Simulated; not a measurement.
# Calculated records

```xyz
2
Lattice="0.000 2.838 2.838 2.838 0.000 2.838 2.838 2.838 0.000" Properties=species:S:1:pos:R:3 pbc="T T T" subject="A hypothetical structure for LaB" method="DFT, PBE, plane-wave PAW, files of the set soft_1, scalar-relativistic, no spin, cell and ions relaxed at zero pressure; PAW set soft_1" program="unnamed code" settings="cutoff 420 eV, 9×9×9 k-mesh, Fermi-Dirac occupations, smearing width 0.05 eV, PAW set soft 1" cost="1 run, 11 s in all on 4 threads of Intel Xeon Platinum 8488C (Sapphire Rapids), shared host (the runs of this entry)" notes="Spin-orbit coupling is left out, which can matter for elements this heavy." space_group_relaxed="Fm-3m" conventional_cell="a = 5.677, b = 5.677, c = 5.677 Å; α = 90.0°, β = 90.0°, γ = 90.0°" volume_per_atom="22.87 Å³ (guess 14.25)"
La    0.000    0.000    0.000
B     2.838    2.838    2.838
```

[Logs are printed without paths, hosts, clocks, repeated set-up lines and the standing remarks that a program may print on its own settings, such as how far it seeks lower states.]

[Hosts, paths, dates, database ids (printed as entryN), source tags and the programs' standing remarks are cut or masked in the printed files.]
